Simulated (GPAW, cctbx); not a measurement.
## How far are the atoms of Zn3CdS4 from free atoms?

Question: by how much does bonding change the structure factors of Zn3CdS4?

The cell is our own: ordered zincblende alloy in the eight-atom cube, 1 of 4 Zn sites given to Cd. All numbers below are calculated.

**1. Relax the structure**

The density hangs on the geometry, so cell and atoms are relaxed first, with the symmetry held. The cutoff is set higher than for the density because stress converges slowly with plane waves.

Settings: GPAW 26.7.0, PBE, 650 eV, 4×4×4 k-points, Fermi–Dirac width 0.02 eV, BFGS to 0.02 eV/Å.

```text
cell
1.0
     5.572500000    0.000000000    0.000000000
     0.000000000    5.572500000    0.000000000
     0.000000000    0.000000000    5.572500000
Cd S Zn
1 4 3
Direct
0.000000000 0.000000000 0.000000000
0.250000000 0.250000000 0.250000000
0.250000000 0.750000000 0.750000000
0.750000000 0.250000000 0.750000000
0.750000000 0.750000000 0.250000000
0.000000000 0.500000000 0.500000000
0.500000000 0.000000000 0.500000000
0.500000000 0.500000000 0.000000000
```

```console
$ OMP_NUM_THREADS=1 mpirun -n 4 gpaw python run.py > gpaw.log
```

```text
BFGS:    0      -26.699320        1.442930
BFGS:    1      -26.806418        1.154353
BFGS:    2      -27.013503        0.137174
BFGS:    3      -27.016965        0.056455
...
BFGS:    6      -27.017821        0.032539
BFGS:    7      -27.018062        0.025189
BFGS:    8      -27.018165        0.008246
cell  5.5618 5.5618 5.5618  90.00 90.00 90.00
volume 172.045 A^3, largest force 0.005 eV/A, largest stress 0.01 GPa
```

After 8 steps the volume has changed by -0.6 % and the energy by -0.319 eV; the largest stress left is 0.01 GPa. It took 3.6 min on 4 cores of Arm Neoverse V1 (shared host), peak memory 1.2 GiB.

Relaxed structure: P-43m (no. 215), a = 5.5618 Å, b = 5.5618 Å, c = 5.5618 Å, α = 90.00°, β = 90.00°, γ = 90.00°.

| atom | mult. | x | y | z |
| --- | --- | --- | --- | --- |
| Cd1 | 1 | 0 | 0 | 0 |
| Zn1 | 3 | 0 | 1/2 | 1/2 |
| S1 | 4 | 0.2621 | 0.2621 | 0.2621 |

**2. Density and charge transfer**

X-rays see the whole electron density, so the PAW density is rebuilt with its core regions. Subtracting spherical free atoms from the same code cancels the cores and leaves the deformation density Δρ, the part due to bonding.

Settings: PBE, 600 eV, 4×4×4 k-points, Fermi–Dirac width 0.02 eV; primitive cell of 8 atoms.

```console
$ OMP_NUM_THREADS=1 mpirun -n 4 gpaw python run.py > gpaw.log
```

```text
|iter:   1|       0s |  -28.488373 | +0.63 |       |
|iter:   2|       1s |  -28.265324 | -0.27 | -1.16 |
|iter:   3|       2s |  -27.039347 | -0.46 | -1.21 |
...
|iter:  15|      16s |  -27.012387c| -7.07 | -6.14c|
|iter:  16|      17s |  -27.012387c| -7.37 | -6.35c|
|iter:  17|      18s |  -27.012387c| -7.89c| -6.91c|
```

```text
grid (64, 64, 64)  electrons 202.000  moved by bonding 1.760 e
deformation density beyond 0.5 A of the nuclei: max 0.133, min -0.076 e/A^3
atom        x       y       z   Voronoi charge  moment
Cd1    0.0000  0.0000  0.0000      0.346       0.00
Zn2    0.0000  0.5000  0.5000      0.292       0.00
Zn3    0.5000  0.0000  0.5000      0.292       0.00
Zn4    0.5000  0.5000  0.0000      0.292       0.00
S 5    0.2621  0.2621  0.2621     -0.306       0.00
S 6    0.2621  0.7379  0.7379     -0.306       0.00
S 7    0.7379  0.2621  0.7379     -0.306       0.00
S 8    0.7379  0.7379  0.2621     -0.306       0.00
mean inner potential of superposed free atoms 13.124 V
total magnetic moment 0.000 muB
```

Deformation density in a plane through the shortest contact of the Zn atom at the origin, in 0.01 e/Å³ (clipped at ±99); x from -1.6 to 4.0 Å, y from 2.4 down to -2.4 Å:

```text
 11   9   .   .  -5  -1   0  -1  -1  -1  -1  -1  -1  -1  -1  -1
  8   6   .   .  -1   0   0  -1  -1  -1  -1  -1  -1  -1  -1  -1
  4   4   5  11  10   4   1   0  -1  -1  -1   0   0   0  -1  -1
  1   3   6  10   9   3   0  -1   0   0   0   1   1   1   0  -1
  0   0   1  -1  -4  -6  -4   0   2   1  -2   0   3   2   1   0
 -1  -2  -5  -5   .  -3  -7   2   8   5  -5   .   0   1   0   0
 -2  -3  -5  -2   .   .  -8   3  12   9   .   .  -7  -2   0   0
 -1  -2  -5  -6   .  -3  -6   2   8   5  -2   .   2   1   1   0
 -1  -1  -2  -5  -6  -5  -4   0   3   4   6  11  10   5   1   0
 -1  -1  -1  -1  -3  -3  -2  -1   1   2   5   7   5   1  -1  -1
 -1  -1  -1  -1  -1  -1  -1  -1  -1   0   0  -3  -7  -7  -6  -3
 -1  -1  -1  -1  -1  -1  -1  -1  -1  -2  -3  -4  14   .  -2  -6
 -1  -1  -1  -1  -1  -1  -1  -1  -1  -2  -4   0   .   .  14  -7
```

Atoms in or within 0.15 Å of the plane: Cd (3.1, -2.4), Zn (0.0, 0.0), S (2.4, 0.0), S (-0.6, 2.3) Å. Dots mark points within about 0.45 Å of a nucleus; large values next to them are atomic features.

S gains most (-0.31 e) and Cd loses most (+0.35 e); S is the most electronegative element, but the order of the others doesn't follow electronegativity. Such charges fall far short of formal ones, since overlapping free atoms already put density on their neighbours. Along the shortest contact from the Zn atom at the map's origin, Zn–S at 2.37 Å, Δρ is +0.09 e/Å³ at the midpoint and highest, +0.13, 1.47 Å from Zn (points within 0.5 Å of a nucleus left out): a bond charge, the mark of covalency, pulled towards S. At the midpoints of other shortest contacts it is +0.06 (Cd–S, 2.52 Å) e/Å³. Point values carry grid noise of about 0.01 e/Å³. The run needed 17 iterations, 26 s.

**3. From the density to structure factors**

The Fourier components of Δρ, added to those of the free atoms, give the static X-ray structure factors; the Mott–Bethe relation turns them into the Fourier components V of the potential that fast electrons feel.

```text
static structure factors of the conventional cell: F in electrons, V (Mott-Bethe) in volts
   h  k  l      d  |F| table  |F| free   |F| DFT   change   |V| free  |V| DFT  change %
   0  1  0  5.5618    12.664    12.685    12.605   -0.080     0.384    0.450     17.1
   0  1  1  3.9328    16.615    16.629    16.647    0.018     0.716    0.709     -1.0
   1  1  1  3.2111   129.017   128.996   129.042    0.046     6.462    6.395     -1.0
   0  2  0  2.7809    69.028    68.792    68.066   -0.727     1.224    1.374     12.2
   0  2  1  2.4873    17.948    17.985    18.028    0.043     0.793    0.785     -0.9
   1  2  1  2.2706    15.327    15.375    15.378    0.003     0.670    0.669     -0.1
   0  2  2  1.9664   141.232   140.850   140.645   -0.205     6.149    6.170      0.3
   1  2  2  1.8539    10.314    10.391    10.471    0.080     0.272    0.264     -2.6
   0  3  0  1.8539    21.717    21.815    21.820    0.005     0.973    0.972     -0.0
   0  3  1  1.7588    12.180    12.267    12.318    0.051     0.382    0.378     -1.1
   1  3  1  1.6769   102.013   101.596   101.370   -0.225     3.782    3.802      0.5
   2  2  2  1.6056    59.384    58.893    59.254    0.361     1.187    1.163     -2.0
   0  3  2  1.5426     4.350     4.430     4.498    0.067     0.044    0.049      9.6
   1  3  2  1.4865    13.454    13.537    13.580    0.042     0.462    0.460     -0.3
```

The largest X-ray change is -0.73 e on 020, 1.1 % of |F|. For electrons V goes as (Z − F)/g², so a change of F counts against Z − F, which is small at low angle and wherever the atoms' terms cancel: |V| of 010 moves by +17.1 % (0.38 to 0.45 V) against -0.6 % in |F|. The last three rows still change by up to 0.36 e; the table stops while the angles are still low. The tabulated Hartree–Fock atoms differ from the free DFT atoms by up to 0.49 e, so the choice of reference atom matters too.

**4. Answer**

Bonding moves 1.76 e in the primitive cell of Zn3CdS4 and changes the structure factors of the conventional cell in the table above by at most 0.73 e (020, 1.1 %), and among reflections above 2 % of the strongest by up to 1.5 % (032). The shortest bond, Zn–S, has Δρ = +0.09 e/Å³ at its midpoint, a covalent bond charge. Limits: static density, frozen cores, no spin–orbit coupling.

[Outputs are excerpts: Python notices, other lines and further rows are left out; steps that failed or that the build refused (PBEsol, TPSS) are not shown.]

[Logs are printed without paths, hosts, clocks, repeated set-up lines and the standing remarks that a program may print on its own settings, such as how far it seeks lower states.]
